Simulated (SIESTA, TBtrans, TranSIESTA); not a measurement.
# 2 Pb atoms in a Pt chain: electron transport, part 3 of 4

Aim: how much does the transmission of 2 Pb atoms in a Pt chain hang on the level of theory, and what does each level cost? The current runs along the third cell vector; the first and last atoms are layers of the leads.

SIESTA 5.4.2, TranSIESTA 5.4.2 and TBtrans 5.4.2; PBE, numerical atomic orbitals (DZP), PseudoDojo norm-conserving files converted to PSML; other levels are named step by step (the session's first sound run).

So far, transmission at the Fermi level: step 4 (transmission at zero bias, case PBE, DZP) 2.44; step 6 (case basis TZP) 2.45. Also open channels of the lead: step 4 4.00.

### Step 8. T(E) at 0 V, case basis SZ

This step: PBE, numerical atomic orbitals (SZ), PseudoDojo norm-conserving files converted to PSML; open system by non-equilibrium Green functions (TBtrans 5.4.2).

Contents of TBT.fdf:

```
TS.Voltage 0 eV
%block TBT.k
  1 0 0 0.0
  0 1 0 0.0
  0 0 1 0.0
%endblock TBT.k
%block TBT.Contour.line
  from -2.0125 eV to 2.0125 eV
  delta 0.025 eV
  method mid-rule
%endblock TBT.Contour.line
TBT.T.Bulk true
TBT.DOS.Gf true
TBT.T.Eig 3
TBT.Elecs.Eta 0.0001 eV
TBT.DOS.A true
TBT.Current.Orb true
%include DEV.fdf
```

On the command line:

```console
$ OMP_NUM_THREADS=1 mpirun -n 2 tbtrans TBT.fdf > sz.tbt0.out
```

Output:

```text
[set-up: chosen lines alone; mixer, timer, moment and ruler lines and repeats of a warning are left out throughout]
                           *  WELCOME TO TBtrans  *
reinit: Reading from file TBT.fdf
reinit: System Label: DEV
tbt: Number of transport k-points = 1
tbt: Electronic temperature (reference)             =  300.0000 K
tbt: No applied bias
tbt:           >> Electrodes <<
tbt: >> Left
tbt:   Chemical shift                               =    0.000000 eV
tbt:   Electronic temperature                       =  300.000000 K
[...]
tbt:   Electronic temperature                       =  300.000000 K
tbt:   Electrode self-energy imaginary Eta          =  0.1000E-03 eV
ts:              >> TBtrans contour <<
 Left principal cell is perfect!
 Right principal cell is perfect!
Region (6): [A]-device
  [ 5 -- 10 ]
  [ 1 -- 4 ]
  [ 5 -- 7 ]
  [ 11 -- 14 ]
  [ 8 -- 10 ]
Region (4): [TRI] device region
tbt: [memory] sum of electrode and sparse: 317.703 kB
tbt: Estimated file size of DEV.TBT.nc: 1.453 MB
[...]
Currents (ensure entire Fermi function window):
Left -> Right, V [V] / I [A]:  0.00000     V /  0.00000     A
Left -> Right, V [V] / P [W]:  0.00000     V /  0.00000     W
```

Wall time 1.3 s (2 MPI ranks of Arm Neoverse V2, shared host); peak memory 0.2 GiB.

One spin. Table of transmission by energy, zero at the Fermi level:

```
energy (eV)  transmission
     -2.000          1.02
     -1.900          1.03
     -1.800          1.03
     -1.700          1.04
     -1.600          1.04
     -1.500          1.04
     -1.400          1.05
     -1.300          1.06
     -1.200          1.09
     -1.100          1.13
     -1.000          1.19
     -0.900          1.27
     -0.800          1.37
     -0.700          1.50
     -0.600          1.65
     -0.500          1.83
     -0.400          2.02
     -0.300          2.21
     -0.200          2.40
     -0.100          2.55
      0.000          2.68
      0.100          2.78
      0.200          2.85
      0.300          2.90
      0.400          2.94
      0.500          2.95
      0.525          2.95
      0.600          2.94
      0.700          2.65
      0.800         0.974
      0.900         0.979
      1.000         0.984
      1.100         0.989
      1.200         0.992
      1.300         0.996
      1.400         0.998
      1.500         0.999
      1.600         1.000
      1.700         1.000
      1.800         0.998
      1.900         0.996
      2.000         0.993
```

The conductance is 2.68 G0, 9.9 % over that of the case PBE, DZP. The largest eigenchannels at the Fermi level pass 0.92, 0.88 and 0.88.

### Step 9. Self-consistent junction, 0 V, case two zetas on s and p semicore shells

This step: PBE, numerical atomic orbitals (DZP), PseudoDojo norm-conserving files converted to PSML; open system by non-equilibrium Green functions (TranSIESTA 5.4.2).

Changed here: two zetas on s and p semicore shells. A second zeta on the semicore shells lowers the energy and can shift d bands. The electrode was run again at this level first.

Contents of DEV.fdf:

```
SystemLabel DEV
NumberOfAtoms 14
NumberOfSpecies 2
%block ChemicalSpeciesLabel
  1 78 Pt
  2 82 Pb
%endblock ChemicalSpeciesLabel
LatticeConstant 1.0 Ang
%block LatticeVectors
  9.000000 0.000000 0.000000
  0.000000 9.000000 0.000000
  0.000000 0.000000 34.591000
%endblock LatticeVectors
AtomicCoordinatesFormat Ang
%block AtomicCoordinatesAndAtomicSpecies
  4.500000 4.500000 1.200000 1
  4.500000 4.500000 3.600000 1
  4.500000 4.500000 6.000000 1
  4.500000 4.500000 8.400000 1
  4.500000 4.500000 10.800000 1
  4.500000 4.500000 13.200000 1
  4.500000 4.500000 15.845500 2
  4.500000 4.500000 18.745500 2
  4.500000 4.500000 21.391000 1
  4.500000 4.500000 23.791000 1
  4.500000 4.500000 26.191000 1
  4.500000 4.500000 28.591000 1
  4.500000 4.500000 30.991000 1
  4.500000 4.500000 33.391000 1
%endblock AtomicCoordinatesAndAtomicSpecies
XC.Functional GGA
XC.Authors PBE
PAO.BasisSize DZP
PAO.EnergyShift 0.01 Ry
PAO.SplitNorm 0.15
Mesh.Cutoff 300 Ry
ElectronicTemperature 300 K
Spin non-polarized
MaxSCFIterations 200
SCF.MustConverge true
SCF.DM.Tolerance 0.002
SCF.H.Tolerance 0.03 eV
TS.SCF.DM.Tolerance 0.0001
TS.SCF.H.Tolerance 2.205e-04 Ry
SCF.Mixer.Method Pulay
SCF.Mixer.Weight 0.1
SCF.Mixer.History 10
WriteMullikenPop 1
%block PAO.Basis
Pt 4
  n=5 0 2
    0.0 0.0
  n=6 0 2 P 1
    0.0 0.0
  n=5 1 2
    0.0 0.0
  n=5 2 2
    0.0 0.0
%endblock PAO.Basis
%block kgrid.MonkhorstPack
  1 0 0 0.0
  0 1 0 0.0
  0 0 5 0.0
%endblock kgrid.MonkhorstPack
%block TS.Elecs
  Left
  Right
%endblock TS.Elecs
%block TS.Elec.Left
  HS ELEC.TSHS
  chemical-potential Left
  semi-inf-direction -A3
  electrode-position 1
  bulk true
  Eta 0.0001 eV
  Out-of-core true
  tbt.Out-of-core false
%endblock TS.Elec.Left
%block TS.Elec.Right
  HS ELEC.TSHS
  chemical-potential Right
  semi-inf-direction +A3
  electrode-position end -1
  bulk true
  Eta 0.0001 eV
  Out-of-core true
  tbt.Out-of-core false
%endblock TS.Elec.Right
%block TS.ChemPots
  Left
  Right
%endblock TS.ChemPots
%block TS.ChemPot.Left
  mu V/2
  contour.eq
    begin
      C-Left
      T-Left
    end
%endblock TS.ChemPot.Left
%block TS.Contour.C-Left
  part circle
  from -120.0 eV + V/2 to -10 kT + V/2
  points 40
  method g-legendre
%endblock TS.Contour.C-Left
%block TS.Contour.T-Left
  part tail
  from prev to inf
  points 10
  method g-fermi
%endblock TS.Contour.T-Left
%block TS.ChemPot.Right
  mu -V/2
  contour.eq
    begin
      C-Right
      T-Right
    end
%endblock TS.ChemPot.Right
%block TS.Contour.C-Right
  part circle
  from -120.0 eV - V/2 to -10 kT - V/2
  points 40
  method g-legendre
%endblock TS.Contour.C-Right
%block TS.Contour.T-Right
  part tail
  from prev to inf
  points 10
  method g-fermi
%endblock TS.Contour.T-Right
TS.Elecs.Neglect.Principal true
TS.Contours.Eq.Pole 2.5 eV
%block TS.Contours.nEq
  neq
%endblock TS.Contours.nEq
%block TS.Contour.nEq.neq
  part line
  from -|V|/2 - 5 kT to |V|/2 + 5 kT
  delta 0.02 eV
  method mid-rule
%endblock TS.Contour.nEq.neq
SaveElectrostaticPotential true
DM.UseSaveDM true
SolutionMethod transiesta
TS.Voltage 0 eV
TS.SCF.dQ.Converge false
TS.Contours.nEq.Eta 0.005 eV
```

On the command line:

```console
$ OMP_NUM_THREADS=1 mpirun -n 2 siesta DEV.fdf > semicore.scf0.out
```

Output:

```text
[...]
initatomlists: Number of atoms, orbitals, and projectors:     14   312   420
siesta: k-grid: Number of k-points = 3
ts: Voltage                                         =    0.0000 Volts
Attempting to read DM, EDM from TSDE file... Failed...
Attempting to read DM from file... Failed...
InitMesh: MESH = 96 x 96 x 384 = 3538944
[...]
iscf     Eharris(eV)        E_KS(eV)     FreeEng(eV)     dDmax    Ef(eV) dHmax(eV)
[...]
ts-scf:    8   -56314.064072   -56314.111739   -56314.111739  0.001767 -5.174005  0.001922
[...]
ts-q:    99.206    71.284     0.749    71.284     0.749  0.940E-02
ts-scf:   11   -56314.122559   -56314.122188   -56314.122188  0.000044 -5.174005  0.000422
[...]
SCF Convergence by DM+H criterion
max |DM_out - DM_in|         :     0.0000443524
max |H_out - H_in|      (eV) :     0.0004215678
     Q(TS) - Q(dev)          :     0.0094013592
SCF cycle converged after 11 iterations
Total charge                  [Q]  :    244.00940
Excess charge                [dQ]  :  9.40136E-03
siesta:         Total =  -46413.683920
siesta:         Fermi =      -5.174005
dhscf: Vacuum level (max, mean) =    0.155624   -0.127343 eV
Job completed
```

Wall time 54 s (2 MPI ranks); peak memory 0.85 GiB.

The open region is not held to a fixed charge; it ends 0.0094 electron over neutrality, which is small. The largest force on an atom between the electrode layers and over 3 Å from them is 1.3 eV/Å, so this geometry lies well off its minimum at this level.

### Step 10. Transmission at zero bias, case two zetas on s and p semicore shells

This step: PBE, numerical atomic orbitals (DZP), PseudoDojo norm-conserving files converted to PSML; open system by non-equilibrium Green functions (TBtrans 5.4.2).

TBT.fdf is that of step 8.

On the command line:

```console
$ OMP_NUM_THREADS=1 mpirun -n 2 tbtrans TBT.fdf > semicore.tbt0.out
```

Output:

```text
[set-up: chosen lines alone; mixer, timer, moment and ruler lines and repeats of a warning are left out throughout]
                           *  WELCOME TO TBtrans  *
reinit: Reading from file TBT.fdf
reinit: System Label: DEV
tbt: Number of transport k-points = 1
tbt: Electronic temperature (reference)             =  300.0000 K
tbt: No applied bias
tbt:           >> Electrodes <<
tbt: >> Left
tbt:   Chemical shift                               =    0.000000 eV
tbt:   Electronic temperature                       =  300.000000 K
[...]
tbt:   Chemical shift                               =    0.000000 eV
tbt:   Electronic temperature                       =  300.000000 K
tbt:   Electrode self-energy imaginary Eta          =  0.1000E-03 eV
ts:              >> TBtrans contour <<
 Left principal cell is perfect!
 Right principal cell is perfect!
Region (6): [A]-device
  [ 5 -- 10 ]
  [ 1 -- 4 ]
  [ 5 -- 7 ]
  [ 11 -- 14 ]
  [ 8 -- 10 ]
Region (4): [TRI] device region
tbt: [memory] sum of electrode and sparse: 1.480 MB
tbt: Estimated file size of DEV.TBT.nc: 6.360 MB
[...]
Currents (ensure entire Fermi function window):
Left -> Right, V [V] / I [A]:  0.00000     V /  0.00000     A
Left -> Right, V [V] / P [W]:  0.00000     V /  0.00000     W
```

Elapsed: 6.7 s, on 2 MPI ranks; peak memory 0.2 GiB.

One spin. The transmission by energy, zero at the Fermi level:

energy (eV), transmission and a bar from the least value:
```
   -2.000       0.94 #
   -1.900       0.97 #
   -1.800       0.99 #
   -1.700       1.02 ##
   -1.600       1.02 ##
   -1.500       1.03 ##
   -1.400       1.03 ##
   -1.300       1.03 ##
   -1.200       1.04 ##
   -1.100       1.05 ##
   -1.000       1.07 ###
   -0.900       1.10 ###
   -0.800       1.15 ####
   -0.700       1.22 #####
   -0.600       1.32 ######
   -0.500       1.44 ########
   -0.400       1.60 ###########
   -0.300       1.80 ##############
   -0.200       2.01 #################
   -0.100       2.24 ####################
    0.000       2.45 #######################
    0.100       2.63 ##########################
    0.200       2.78 ############################
    0.300       2.87 ##############################
    0.400       2.89 ##############################
    0.425       2.89 ##############################
    0.500       2.87 ##############################
    0.600       2.74 ############################
    0.700       2.29 #####################
    0.800       0.90 
    0.900       0.90 
    1.000       0.90 
    1.100       0.90 
    1.200       0.90 
    1.300       0.91 
    1.400       0.91 
    1.500       0.91 
    1.600       0.92 
    1.700       0.92 
    1.800       0.93 
    1.900       0.93 #
    2.000       0.94 #
```

The conductance is 2.45 G0, within 0.5 % of that of the case PBE, DZP. The largest eigenchannels at the Fermi level pass 0.90, 0.77 and 0.77. By hand: Mott's formula S = −(π²k²T/3e) d ln T/dE has the factor 7.33 µV/K × eV at 300 K; T(−0.05 eV) = 2.347 and T(+0.05 eV) = 2.547 give a slope of 0.818 per eV and S ≈ -5.99 µV/K, against -5.94 from the full integral.

### Step 11. Self-consistent junction, 0 V, case basis DZ

This step: PBE, numerical atomic orbitals (DZ), PseudoDojo norm-conserving files converted to PSML; open system by non-equilibrium Green functions (TranSIESTA 5.4.2).

Changed here: basis DZ. A smaller basis is cheaper as a rule and a larger one more complete; the conductance shows what that is worth. The electrode was run again at this level first.

DEV.fdf, as its differences from that of step 9:

```diff
@@ -32,3 +32,3 @@
 XC.Authors PBE
-PAO.BasisSize DZP
+PAO.BasisSize DZ
 PAO.EnergyShift 0.01 Ry
@@ -48,13 +48,2 @@
 WriteMullikenPop 1
-%block PAO.Basis
-Pt 4
-  n=5 0 2
-    0.0 0.0
-  n=6 0 2 P 1
-    0.0 0.0
-  n=5 1 2
-    0.0 0.0
-  n=5 2 2
-    0.0 0.0
-%endblock PAO.Basis
 %block kgrid.MonkhorstPack
```

On the command line:

```console
$ OMP_NUM_THREADS=1 mpirun -n 2 siesta DEV.fdf > dz.scf0.out
```

Output:

```text
[...]
initatomlists: Number of atoms, orbitals, and projectors:     14   218   420
siesta: k-grid: Number of k-points = 3
ts: Voltage                                         =    0.0000 Volts
Attempting to read DM, EDM from TSDE file... Failed...
Attempting to read DM from file... Failed...
InitMesh: MESH = 96 x 96 x 384 = 3538944
[...]
iscf     Eharris(eV)        E_KS(eV)     FreeEng(eV)     dDmax    Ef(eV) dHmax(eV)
[...]
ts-scf:   11   -56327.866985   -56327.844871   -56327.844871  0.000980 -4.765798  0.013168
[...]
ts-q:    99.667    71.681     0.306    71.682     0.306  0.459E-02
ts-scf:   14   -56327.838310   -56327.838331   -56327.838331  0.000004 -4.765798  0.000042
[...]
SCF Convergence by DM+H criterion
max |DM_out - DM_in|         :     0.0000038831
max |H_out - H_in|      (eV) :     0.0000424103
     Q(TS) - Q(dev)          :     0.0045865561
SCF cycle converged after 14 iterations
Total charge                  [Q]  :    244.00459
Excess charge                [dQ]  :  4.58656E-03
siesta:         Total =  -46400.498922
siesta:         Fermi =      -4.765798
dhscf: Vacuum level (max, mean) =    0.160446   -0.109797 eV
Job completed
```

Wall time 42 s (2 MPI ranks); peak memory 0.81 GiB.

The open region is not held to a fixed charge; it ends 0.0046 electron over neutrality, which is small. The largest force on an atom between the electrode layers and over 3 Å from them is 1.1 eV/Å, so this geometry lies well off its minimum at this level.

### Step 12. Transmission at zero bias, case basis DZ

This step: PBE, numerical atomic orbitals (DZ), PseudoDojo norm-conserving files converted to PSML; open system by non-equilibrium Green functions (TBtrans 5.4.2).

TBT.fdf is that of step 10.

On the command line:

```console
$ OMP_NUM_THREADS=1 mpirun -n 2 tbtrans TBT.fdf > dz.tbt0.out
```

Output:

```text
[set-up: chosen lines alone; mixer, timer, moment and ruler lines and repeats of a warning are left out throughout]
                           *  WELCOME TO TBtrans  *
reinit: Reading from file TBT.fdf
reinit: System Label: DEV
tbt: Number of transport k-points = 1
tbt: Electronic temperature (reference)             =  300.0000 K
tbt: No applied bias
tbt:           >> Electrodes <<
tbt: >> Left
tbt:   Chemical shift                               =    0.000000 eV
tbt:   Electronic temperature                       =  300.000000 K
[...]
tbt:   Electronic temperature                       =  300.000000 K
tbt:   Electrode self-energy imaginary Eta          =  0.1000E-03 eV
ts:              >> TBtrans contour <<
 Left principal cell is perfect!
 Right principal cell is perfect!
Region (6): [A]-device
  [ 5 -- 10 ]
  [ 1 -- 4 ]
  [ 5 -- 7 ]
  [ 11 -- 14 ]
  [ 8 -- 10 ]
Region (4): [TRI] device region
tbt: [memory] sum of electrode and sparse: 803.641 kB
tbt: Estimated file size of DEV.TBT.nc: 3.366 MB
[...]
Currents (ensure entire Fermi function window):
Left -> Right, V [V] / I [A]:  0.00000     V /  0.00000     A
Left -> Right, V [V] / P [W]:  0.00000     V /  0.00000     W
```

Wall time 3 s (2 MPI ranks); peak memory 0.2 GiB.

One spin. The transmission by energy, zero at the Fermi level:

```
energy (eV)  transmission
     -2.000         0.967
     -1.900         0.997
     -1.800          1.02
     -1.700          1.03
     -1.600          1.04
     -1.500          1.05
     -1.400          1.05
     -1.300          1.06
     -1.200          1.07
     -1.100          1.09
     -1.000          1.12
     -0.900          1.17
     -0.800          1.23
     -0.700          1.32
     -0.600          1.43
     -0.500          1.57
     -0.400          1.74
     -0.300          1.94
     -0.200          2.14
     -0.100          2.34
      0.000          2.51
      0.100          2.65
      0.200          2.76
      0.300          2.81
      0.400          2.85
      0.500          2.87
      0.575          2.88
      0.600          2.88
      0.700         0.926
      0.800         0.929
      0.900         0.933
      1.000         0.937
      1.100         0.942
      1.200         0.947
      1.300         0.952
      1.400         0.957
      1.500         0.963
      1.600         0.968
      1.700         0.974
      1.800         0.979
      1.900         0.984
      2.000         0.988
```

The conductance is 2.51 G0, 2.9 % over that of the case PBE, DZP. The largest eigenchannels at the Fermi level pass 0.92, 0.80 and 0.80. By hand: Mott's formula S = −(π²k²T/3e) d ln T/dE has the factor 7.33 µV/K × eV at 300 K; T(−0.05 eV) = 2.429 and T(+0.05 eV) = 2.587 give a slope of 0.630 per eV and S ≈ -4.61 µV/K, against -4.59 from the full integral.

### Step 13. The ladder of levels

This step: transmission of one junction over levels of basis, functional and code, with cost (SIESTA post-processed).

The levels are set side by side. They share one geometry, unless a row names other leads, so they differ by the settings that each row names.

Times from shared hosts. Ladder, by row:

```
                               level  program  T at E_F, sum over listed spins  conductance (G0)  r.m.s. of T(E) from the first row  core-minutes, all zero-bias steps
                            PBE, DZP  TBtrans                            2.442             2.439                                  0                               1.88
                           basis TZP  TBtrans                             2.45             2.447                            0.01234                               2.41
                            basis SZ  TBtrans                            2.684              2.68                             0.1901                               1.32
two zetas on s and p semicore shells  TBtrans                             2.45             2.447                             0.0745                               2.27
                            basis DZ  TBtrans                            2.512             2.508                             0.1267                               1.69
```

1e-10 stands for smaller values and for energies where a level's lead has no channel. Table of transmission by energy, zero at the Fermi level:

```
energy (eV)  PBE, DZP  basis TZP  basis SZ  two zetas on s and p semicore shells  basis DZ
    -2.0000     0.932      0.929      1.02                                 0.938     0.967
    -1.7500      1.00      0.999      1.04                                  1.00      1.03
    -1.5000      1.03       1.03      1.04                                  1.03      1.05
    -1.2500      1.04       1.04      1.07                                  1.04      1.07
    -1.0000      1.07       1.08      1.19                                  1.07      1.12
    -0.7500      1.19       1.19      1.43                                  1.19      1.27
    -0.5000      1.44       1.45      1.83                                  1.44      1.57
    -0.2500      1.90       1.91      2.31                                  1.90      2.04
     0.0000      2.44       2.45      2.68                                  2.45      2.51
     0.2500      2.82       2.83      2.88                                  2.83      2.79
     0.4250      2.90       2.91      2.94                                  2.89      2.86
     0.5000      2.88       2.89      2.95                                  2.87      2.87
     0.7500     0.900      0.909     0.971                                  1.62     0.927
     1.0000     0.905      0.913     0.984                                 0.900     0.937
     1.2500     0.911      0.919     0.994                                 0.906     0.949
     1.5000     0.918      0.925     0.999                                 0.914     0.963
     1.7500     0.927      0.933     0.999                                 0.924     0.976
     2.0000     0.938      0.943     0.993                                 0.935     0.988
```

(Part 3 of 4 ends here.)

[Logs are printed without paths, hosts, clocks, repeated set-up lines and the standing remarks that a program may print on its own settings, such as how far it seeks lower states.]

[Hosts, paths, dates, database ids (printed as entryN), source tags and the programs' standing remarks are cut or masked in the printed files.]

[The hand estimate by Mott's formula is printed only where it lies within 25 % of the full integral.]
